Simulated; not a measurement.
# ZrN/AlN/Zr: conductance against the thickness of the layer, part 4 of 6

How fast does the current through ZrN/AlN/Zr fall with each added layer? The lower electrode is ZrN rock salt(111), the upper one Zr hcp(0001); the barrier is AlN wurtzite(0001) (whole bilayers). In the first transport cell, after relaxation, the nearest pair of electrode and barrier is Zr–N at 2.17 Å, along the normal, at the lower face and Zr–N at 2.87 Å, along the normal, at the upper one. All share a net of side 3.253 Å, which strains the lower electrode by +0.0 %, the upper one by +0.7 % and the barrier by +3.9 %, against typed lattice constants near PBE's. The first steps treat the bulk electrodes alone.

PBE DFT, plane waves, PAW files (the session's first sound run).

So far, transmission at the Fermi level (a spin, zone mean): step 5 (T(E) of the junction) 0.00126. Also channels of the lower lead: step 5 1.38.

### 6. Conductance, atomic planes in the barrier 4, gap between the electrodes 7.45 Å

Level of this step: PBE DFT, plane waves, PAW files; ballistic transmission by layer matching between semi-infinite leads.

System of this step: ZrN/AlN/Zr. The cell holds 30 atoms: 19 Zr, 9 N and 2 Al. Cell: a = 3.253 Å, b = 3.253 Å, c = 65.547 Å, α = 90.0°, β = 90.0°, γ = 120.0°. Regions: left electrode, 15 atoms (8 Zr and 7 N); barrier, 4 atoms (2 N and 2 Al); right electrode, 11 atoms (11 Zr). Vacuum lies along c.

The conductance needs T(E) within ten thermal energies of the Fermi level, on steps under 1.5 kT, and a finer mesh (30×30), since the current can rest on few wavevectors.

The input, input.yaml:

```yaml
crystal:
  lattice:
    - [3.253, 0.0, 0.0]
    - [-1.6265, 2.8171806385, 0.0]
    - [0.0, 0.0, 65.5472121676]
  atoms:
    - { symbol: Zr, position: [0.33333333, 0.66666667, 0.1067932528] }
    - { symbol: "N", position: [0.66666667, 0.33333333, 0.127007904] }
    - { symbol: Zr, position: [0.0, 0.0, 0.1472225552] }
    - { symbol: "N", position: [0.33333333, 0.66666667, 0.1674372064] }
    - { symbol: Zr, position: [0.66666667, 0.33333333, 0.1876518576] }
    - { symbol: "N", position: [0.0, 0.0, 0.2078665087] }
    - { symbol: Zr, position: [0.33333333, 0.66666667, 0.2280811599] }
    - { symbol: "N", position: [0.66666667, 0.33333333, 0.2482958111] }
    - { symbol: Zr, position: [0.0, 0.0, 0.2685104623] }
    - { symbol: "N", position: [0.33333333, 0.66666667, 0.2887251135] }
    - { symbol: Zr, position: [0.66666667, 0.33333333, 0.3089397647] }
    - { symbol: "N", position: [0.0, 0.0, 0.3291544159] }
    - { symbol: Zr, position: [0.33333333, 0.66666667, 0.3493690671] }
    - { symbol: "N", position: [0.66666667, 0.33333333, 0.3695837183] }
    - { symbol: Zr, position: [0.0, 0.0, 0.3868325137] }
    - { symbol: "N", position: [0.0, 0.0, 0.4199720682] }
    - { symbol: Al, position: [0.33333333, 0.66666667, 0.4272902827] }
    - { symbol: "N", position: [0.33333333, 0.66666667, 0.4566167782] }
    - { symbol: Al, position: [0.0, 0.0, 0.4648893867] }
    - { symbol: Zr, position: [0.33333333, 0.66666667, 0.5004719248] }
    - { symbol: Zr, position: [0.0, 0.0, 0.5396831219] }
    - { symbol: Zr, position: [0.33333333, 0.66666667, 0.5789635247] }
    - { symbol: Zr, position: [0.0, 0.0, 0.6182439275] }
    - { symbol: Zr, position: [0.33333333, 0.66666667, 0.6575243303] }
    - { symbol: Zr, position: [0.0, 0.0, 0.6968047331] }
    - { symbol: Zr, position: [0.33333333, 0.66666667, 0.7360851359] }
    - { symbol: Zr, position: [0.0, 0.0, 0.7753655388] }
    - { symbol: Zr, position: [0.33333333, 0.66666667, 0.8146459416] }
    - { symbol: Zr, position: [0.0, 0.0, 0.8539263444] }
    - { symbol: Zr, position: [0.33333333, 0.66666667, 0.8932067472] }
kpoints:
  mp_grid: { grid: [12, 12, 1] }
scf:
  occupations: { method: fermi_dirac, width: 0.1 }
  max_iter: 150
hamiltonian:
  xc: pbe
output:
  transmission:
    kmesh: [30, 30]
    e_range: [-0.26, 0.27]
    de: 0.0375
    leads: [[6, 8], [24, 26]]
```

Command:

```bash
> dft run input.yaml --threads 4 --pin off --max-ram 12288MiB --backend cpu --events-out ev --progress --plain --runs-dir out
```

Numbers of over 12 decimals in the logs are rounded to 6 here.

The log of the run:

```text
[...]
Crystal: 30 atoms, lattice volume = 600.694 Å³
Basis set: ecut = 420 eV, 11991 PW (Γ)
Bands: 170, of which v1, the nominal top of the filled ones, is band 140 counted from 1 (139 counted from 0)
Symmetry: 6 space group operations
[...]
k-points: 19 of 144 (time reversal used)
[...]
SCF iter   1: F=—  HF=-84051.702562 eV  |F-HF|=—  |Δ(HF+E_count)|=         —  Δρ=1.27e-2  dr2=4.24e2  ethr=1.77e-3  ⟨swp⟩=7.9  Hψ=13953  notcnv=0
[...]
SCF iter   9: F=-84050.886478 eV  HF=-84050.886478 eV  |F-HF|=2.95e-8  |Δ(HF+E_count)|=   1.17e-8  Δρ=1.88e-6  dr2=4.41e-8  ethr=3.58e-11  ⟨swp⟩=11.4  Hψ=10405  notcnv=0
SCF 1 converged in 9 iterations: F = -84050.886478 eV  dr2 = 4.41e-8
[...]
transmission: 454 of 4459 steps passed
transmission: 895 of 4459 steps passed
[...]
transmission: 4459 of 4459 steps passed
SCF converged after 9 iterations
Free energy (F): -84050.886478 eV
[...]
Internal energy: -84050.198989 eV  (E = F + TS)
E sigma→0 (E₀):  -84050.542733 eV
Entropy (-TS):   -0.687489 eV (-22.916 meV/atom)
Fermi energy:    11.394718 eV
[...]
--- Band table (eV; the first three rows and the last of 19) ---
  k-point 0: bands = [... 136 lower, 11.7604, 11.7629, 11.7629, 11.9067, 11.9921, 12.0607, 12.0905, 12.0905, ... 26 higher]
  k-point 1: bands = [... 136 lower, 11.5898, 11.6597, 11.8355, 11.8517, 11.8665, 11.9031, 11.9122, 11.9141, ... 26 higher]
  k-point 2: bands = [... 136 lower, 11.3539, 11.3823, 11.5448, 11.5610, 11.6242, 11.7147, 11.7567, 11.7831, ... 26 higher]
  k-point 18: bands = [... 136 lower, 11.1209, 11.3535, 11.3808, 11.4013, 11.4248, 11.4853, 11.5031, 11.5257, ... 26 higher]
--- Transmission ---
  basis      : 85 plane waves across, 49 finite elements along
  points     : 91, standing for a mesh of 30 x 30
  filling    : by the input's occupations and mesh, since the crystals that have channels conduct as metals do. If one of these is a semiconductor, that mesh has misplaced its level
[...]
crystal 0  : N1Zr1, at the sites [6, 8], period 2.6500 Å, over 18.55 Å; its Hamiltonian steps by up to 27.0 meV: too much for a lead, lay more layers or, if its atoms are ordered, name the step of that order
[...]
filled         : 9.2 meV under the level at which it is neutral
    channels       : 1.353333e0 a spin
    conductance    : 1.1539e15 S/m² at 300 K; may be off by some 0.0 % by where its bands' edges are placed, 2.5 % from the k-mesh, 0.3 % from the distance to neutral
    slowest decay  : 0.0417 /Å at (0.3333, 0.3000)
[...]
filled         : 44.1 meV under the level at which it is neutral
    channels       : 6.577778e-1 a spin
[...]
slowest decay  : 0.0178 /Å at (0.2333, 0.2000)
  junction   : crystal 0 to crystal 1, 17.75 to 41.11 Å
    transmission   : 3.897257e-2 a spin
    conductance    : 3.5901e13 S/m² at 300 K (3.5846e13 on every other point, 3.6119e13 on every other energy)
    error estimate : 0.6 % from the energy spacing and 0.6 % from band edges of the leads and from resonances (wavevectors taken as independent; lower de), 14.6 % from the k-mesh, 43.5 % from the steps of its leads' Hamiltonians or their offsets (lay more layers), 20.3 % from the distance to neutral
    resistance     : 2.6539e-2 Ω µm² beyond half of each lead's own
```

Elapsed: 4.5 min, on 4 threads of Intel Xeon Platinum 8375C at 2.90GHz (Ice Lake), shared host; peak memory 3 GiB; 13 min of CPU time.

This step gave:

```yaml
free_energy: -84050.8865 eV
fermi_energy: 11.39 eV
transmission_at_the_fermi_level_a_spin_zone_mean: 0.03897
channels_of_the_lower_lead: 1.353
channels_of_the_upper_lead: 0.6578
potential_step_in_the_lower_lead: 27 meV
ballistic_conductance_of_the_lower_lead: 1.15e15 S/m²
potential_step_in_the_upper_lead: 22.3 meV
ballistic_conductance_of_the_upper_lead: 5.66e14 S/m²
junction_conductance: 3.59e13 S/m²
error_estimates_by_source_in_the_log_s_order: 0.6, 0.6, 14.6, 43.5, 20.3 %
resistance_area_product_beyond_the_leads: 0.02654 Ω um²
```

One spin. Transmission, zone mean against energy, zero at the Fermi level:

```
energy (eV)  transmission, zone mean
     -0.260                   0.0175
     -0.223                   0.0153
     -0.185                   0.0170
     -0.147                   0.0231
     -0.110                   0.0275
     -0.072                   0.0345
     -0.035                   0.0357
      0.003                   0.0390
      0.040                   0.0511
      0.077                   0.0579
      0.115                   0.0649
      0.152                   0.0719
      0.190                   0.0809
      0.228                   0.0805
      0.265                    0.100
```

One spin. Table of open channels, zone mean by energy, zero at the Fermi level:

| energy (eV) | lower lead | upper lead |
| --- | --- | --- |
| -0.260 | 1.24 | 0.437 |
| -0.223 | 1.26 | 0.453 |
| -0.185 | 1.29 | 0.447 |
| -0.147 | 1.29 | 0.527 |
| -0.110 | 1.3 | 0.547 |
| -0.072 | 1.32 | 0.587 |
| -0.035 | 1.36 | 0.633 |
| 0.003 | 1.35 | 0.658 |
| 0.040 | 1.38 | 0.698 |
| 0.077 | 1.42 | 0.793 |
| 0.115 | 1.44 | 0.88 |
| 0.152 | 1.43 | 0.94 |
| 0.190 | 1.47 | 1.14 |
| 0.228 | 1.48 | 1.18 |
| 0.265 | 1.49 | 1.24 |

Transmission over k1 and k2. At 0.0025 eV from the Fermi level.

Values, 12 rows by 16 columns, each cell a mean:
```
0.000 0.000 0.000 0.003 0.013 0.004 0.000 0.000 0.000 0.000 0.024 0.093 0.207 0.144 0.044 0.006
0.019 0.000 0.000 0.000 0.000 0.000 0.000 0.000 0.000 0.000 0.027 0.073 0.068 0.017 0.056 0.076
0.076 0.001 0.000 0.000 0.000 0.000 0.000 0.000 0.000 0.000 0.000 0.081 0.193 0.102 0.061 0.249
0.074 0.001 0.000 0.000 0.000 0.008 0.006 0.007 0.007 0.000 0.000 0.002 0.042 0.100 0.058 0.098
0.000 0.000 0.000 0.000 0.000 0.019 0.124 0.286 0.137 0.031 0.000 0.000 0.000 0.000 0.000 0.000
0.000 0.000 0.000 0.000 0.000 0.024 0.175 0.403 0.232 0.261 0.023 0.003 0.000 0.000 0.000 0.000
0.000 0.000 0.000 0.000 0.000 0.001 0.038 0.302 0.312 0.425 0.106 0.003 0.000 0.000 0.000 0.000
0.033 0.027 0.032 0.007 0.000 0.000 0.000 0.016 0.065 0.103 0.033 0.005 0.000 0.000 0.000 0.000
0.150 0.105 0.070 0.169 0.042 0.002 0.000 0.000 0.000 0.000 0.000 0.000 0.000 0.000 0.000 0.018
0.147 0.169 0.023 0.097 0.167 0.057 0.000 0.000 0.000 0.000 0.000 0.000 0.000 0.000 0.000 0.003
0.015 0.047 0.055 0.085 0.075 0.055 0.000 0.000 0.000 0.000 0.000 0.000 0.000 0.000 0.000 0.000
0.000 0.005 0.057 0.190 0.156 0.082 0.000 0.000 0.000 0.000 0.012 0.064 0.055 0.041 0.000 0.000
```
Columns: k1 (b1) from -0.5 to 0.467; rows upwards: k2 (b2) from -0.5 to 0.467.

G = 3.6e13 S/m² (1/G = 0.0279 Ω µm²). The largest error estimate is 44 %, from the leads' potential steps. In the worse lead the potential repeats within 27 meV, which the program flags as too much for a lead, so G carries that doubt. By hand, Landauer's formula with T at one energy: G = (e²/h) ΣT / A = 3.874e-5 S × 0.0779 / 9.164 Å² = 3.3e13 S/m², with T summed over both spins. The printed value averages T over the Fermi window and is 1.1 times this.

### 7. Conductance, 34 atoms

System of this step: ZrN/AlN/Zr. The cell holds 34 atoms: 19 Zr, 11 N and 4 Al. Cell: a = 3.253 Å, b = 3.253 Å, c = 70.438 Å, α = 90.0°, β = 90.0°, γ = 120.0°. Regions: left electrode, 15 atoms (8 Zr and 7 N); barrier, 8 atoms (4 N and 4 Al); right electrode, 11 atoms (11 Zr). Vacuum lies along c.

Barrier layers are added or taken out in the middle, and the relaxed faces stay.

The input, input.yaml:

```yaml
crystal:
  lattice:
    - [3.253, 0.0, 0.0]
    - [-1.6265, 2.8171806385, 0.0]
    - [0.0, 0.0, 70.4379615103]
  atoms:
    - { symbol: Zr, position: [0.33333333, 0.66666667, 0.0993782309] }
    - { symbol: "N", position: [0.66666667, 0.33333333, 0.1181893095] }
    - { symbol: Zr, position: [0.0, 0.0, 0.1370003881] }
    - { symbol: "N", position: [0.33333333, 0.66666667, 0.1558114667] }
    - { symbol: Zr, position: [0.66666667, 0.33333333, 0.1746225453] }
    - { symbol: "N", position: [0.0, 0.0, 0.1934336238] }
    - { symbol: Zr, position: [0.33333333, 0.66666667, 0.2122447024] }
    - { symbol: "N", position: [0.66666667, 0.33333333, 0.231055781] }
    - { symbol: Zr, position: [0.0, 0.0, 0.2498668596] }
    - { symbol: "N", position: [0.33333333, 0.66666667, 0.2686779382] }
    - { symbol: Zr, position: [0.66666667, 0.33333333, 0.2874890168] }
    - { symbol: "N", position: [0.0, 0.0, 0.3063000954] }
    - { symbol: Zr, position: [0.33333333, 0.66666667, 0.325111174] }
    - { symbol: "N", position: [0.66666667, 0.33333333, 0.3439222526] }
    - { symbol: Zr, position: [0.0, 0.0, 0.359973405] }
    - { symbol: "N", position: [0.0, 0.0, 0.3908119665] }
    - { symbol: Al, position: [0.33333333, 0.66666667, 0.3976220523] }
    - { symbol: "N", position: [0.33333333, 0.66666667, 0.4249123086] }
    - { symbol: Al, position: [0.0, 0.0, 0.4322753586] }
    - { symbol: "N", position: [0.0, 0.0, 0.4596077151] }
    - { symbol: Al, position: [0.33333333, 0.66666667, 0.4670467985] }
    - { symbol: "N", position: [0.33333333, 0.66666667, 0.4943457397] }
    - { symbol: Al, position: [0.0, 0.0, 0.5020439526] }
    - { symbol: Zr, position: [0.33333333, 0.66666667, 0.535155873] }
    - { symbol: Zr, position: [0.0, 0.0, 0.5716445021] }
    - { symbol: Zr, position: [0.33333333, 0.66666667, 0.6081975318] }
    - { symbol: Zr, position: [0.0, 0.0, 0.6447505614] }
    - { symbol: Zr, position: [0.33333333, 0.66666667, 0.6813035911] }
    - { symbol: Zr, position: [0.0, 0.0, 0.7178566208] }
    - { symbol: Zr, position: [0.33333333, 0.66666667, 0.7544096505] }
    - { symbol: Zr, position: [0.0, 0.0, 0.7909626801] }
    - { symbol: Zr, position: [0.33333333, 0.66666667, 0.8275157098] }
    - { symbol: Zr, position: [0.0, 0.0, 0.8640687395] }
    - { symbol: Zr, position: [0.33333333, 0.66666667, 0.9006217691] }
kpoints:
  mp_grid: { grid: [12, 12, 1] }
scf:
  occupations: { method: fermi_dirac, width: 0.1 }
  max_iter: 150
hamiltonian:
  xc: pbe
output:
  transmission:
    kmesh: [30, 30]
    e_range: [-0.26, 0.27]
    de: 0.0375
    leads: [[6, 8], [28, 30]]
```

The log of the run:

```text
[...]
Crystal: 34 atoms, lattice volume = 645.514 Å³
Basis set: ecut = 420 eV, 12859 PW (Γ)
Bands: 182, of which v1, the nominal top of the filled ones, is band 148 counted from 1 (147 counted from 0)
Symmetry: 6 space group operations
[...]
k-points: 19 of 144 (time reversal used)
[...]
SCF iter   1: F=—  HF=-85900.300925 eV  |F-HF|=—  |Δ(HF+E_count)|=         —  Δρ=1.38e-2  dr2=6.88e2  ethr=1.77e-3  ⟨swp⟩=7.7  Hψ=15040  notcnv=0
[...]
SCF iter  10: F=-85899.212584 eV  HF=-85899.212585 eV  |F-HF|=1.70e-8  |Δ(HF+E_count)|=   6.05e-9  Δρ=1.40e-6  dr2=2.45e-8  ethr=3.39e-11  ⟨swp⟩=18.6  Hψ=9986  notcnv=0
SCF 1 converged in 10 iterations: F = -85899.212584 eV  dr2 = 2.45e-8
[...]
transmission: 544 of 5369 steps passed
transmission: 1075 of 5369 steps passed
[...]
transmission: 5369 of 5369 steps passed
SCF converged after 10 iterations
Free energy (F): -85899.212584 eV
[...]
Internal energy: -85898.523692 eV  (E = F + TS)
E sigma→0 (E₀):  -85898.868138 eV
Entropy (-TS):   -0.688892 eV (-20.262 meV/atom)
Fermi energy:    11.206231 eV
[...]
--- Band table (eV; the first three rows and the last of 19) ---
  k-point 0: bands = [... 144 lower, 11.5583, 11.5742, 11.5742, 11.7140, 11.8066, 11.8519, 11.9022, 11.9022, ... 30 higher]
  k-point 1: bands = [... 144 lower, 11.4033, 11.4678, 11.6472, 11.6638, 11.6791, 11.7235, 11.7246, 11.7361, ... 30 higher]
  k-point 2: bands = [... 144 lower, 11.1658, 11.1947, 11.3570, 11.3720, 11.4371, 11.5262, 11.5682, 11.5952, ... 30 higher]
  k-point 18: bands = [... 144 lower, 10.9779, 11.1651, 11.1923, 11.2129, 11.2367, 11.2971, 11.3153, 11.3372, ... 30 higher]
--- Transmission ---
  basis      : 85 plane waves across, 59 finite elements along
  points     : 91, standing for a mesh of 30 x 30
[...]
filled         : 8.6 meV under the level at which it is neutral
    channels       : 1.353333e0 a spin
[...]
slowest decay  : 0.0404 /Å at (0.3333, 0.3000)
[...]
filled         : 44.2 meV under the level at which it is neutral
    channels       : 6.577778e-1 a spin
[...]
slowest decay  : 0.0179 /Å at (0.2333, 0.2000)
  junction   : crystal 0 to crystal 1, 17.45 to 46.00 Å
    transmission   : 1.730429e-3 a spin
[...]
resistance     : 3.9574e-1 Ω µm² beyond half of each lead's own
```

It took 5.2 min on 4 threads; peak memory 3.3 GiB; 15 min of CPU time.

This step gave:

| Item | Value |
| --- | --- |
| free energy | -85899.2126 eV |
| Fermi energy | 11.21 eV |
| transmission at the Fermi level (a spin, zone mean) | 0.001730 |
| potential step in the lower lead | 27.7 meV |
| potential step in the upper lead | 23.2 meV |
| junction conductance | 2.52e12 S/m² |
| error estimates by source, in the log's order | 2.8, 5.7, 65.5, 58.3, 29.1 % |
| resistance-area product beyond the leads | 0.3957 Ω um² |

One spin. Transmission, zone mean against energy, zero at the Fermi level:

```
energy (eV)  transmission, zone mean
     -0.260                   2.0e-4
     -0.223                   2.7e-4
     -0.185                   4.1e-4
     -0.147                   6.7e-4
     -0.110                   8.8e-4
     -0.072                  0.00144
     -0.035                  0.00165
      0.003                  0.00173
      0.040                  0.00427
      0.077                  0.00407
      0.115                  0.00370
      0.152                  0.00347
      0.190                  0.00335
      0.228                  0.00337
      0.265                  0.00369
```

One spin. Table of open channels, zone mean by energy, zero at the Fermi level:

| energy (eV) | lower lead | upper lead |
| --- | --- | --- |
| -0.260 | 1.24 | 0.437 |
| -0.223 | 1.26 | 0.453 |
| -0.185 | 1.29 | 0.447 |
| -0.147 | 1.29 | 0.527 |
| -0.110 | 1.3 | 0.547 |
| -0.072 | 1.32 | 0.587 |
| -0.035 | 1.36 | 0.633 |
| 0.003 | 1.35 | 0.658 |
| 0.040 | 1.38 | 0.698 |
| 0.077 | 1.43 | 0.793 |
| 0.115 | 1.44 | 0.88 |
| 0.152 | 1.43 | 0.94 |
| 0.190 | 1.47 | 1.14 |
| 0.228 | 1.48 | 1.18 |
| 0.265 | 1.49 | 1.24 |

Transmission over k1 and k2. At 0.0025 eV from the Fermi level.

Ten even steps from '_' (0.000) to '@' (0.095), each cell a mean:
```
____________________________________________________________
____________________________________________________________
____________________________________________________________
____________________________________________________________
____________________________________________________________
____________________________________________________________
____________________________________________________________
____________________________________________________________
__________________________::--..____________________________
________________________..%%++--++..________________________
__________________________##____::++________________________
__________________________..%%..::@@..______________________
______________________________--++--________________________
____________________________________________________________
____________________________________________________________
____________________________________________________________
____________________________________________________________
____________________________________________________________
____________________________________________________________
____________________________________________________________
____________________________________________________________
____________________________________________________________
```
Columns: k1 (b1) from -0.5 to 0.467; rows upwards: k2 (b2) from -0.5 to 0.467.

G = 2.5e12 S/m² (1/G = 0.397 Ω µm²), 0.070 times the step before of this kind. The largest error estimate is 66 %, from the mesh across the current. In the worse lead the potential repeats within 28 meV, which the program flags as too much for a lead, so G carries that doubt.

(Continued in part 5 of 6.)

[Logs are printed without paths, hosts, clocks, repeated set-up lines and the standing remarks that a program may print on its own settings, such as how far it seeks lower states.]

[Hosts, paths, dates, database ids (printed as entryN), source tags and the programs' standing remarks are cut or masked in the printed files.]
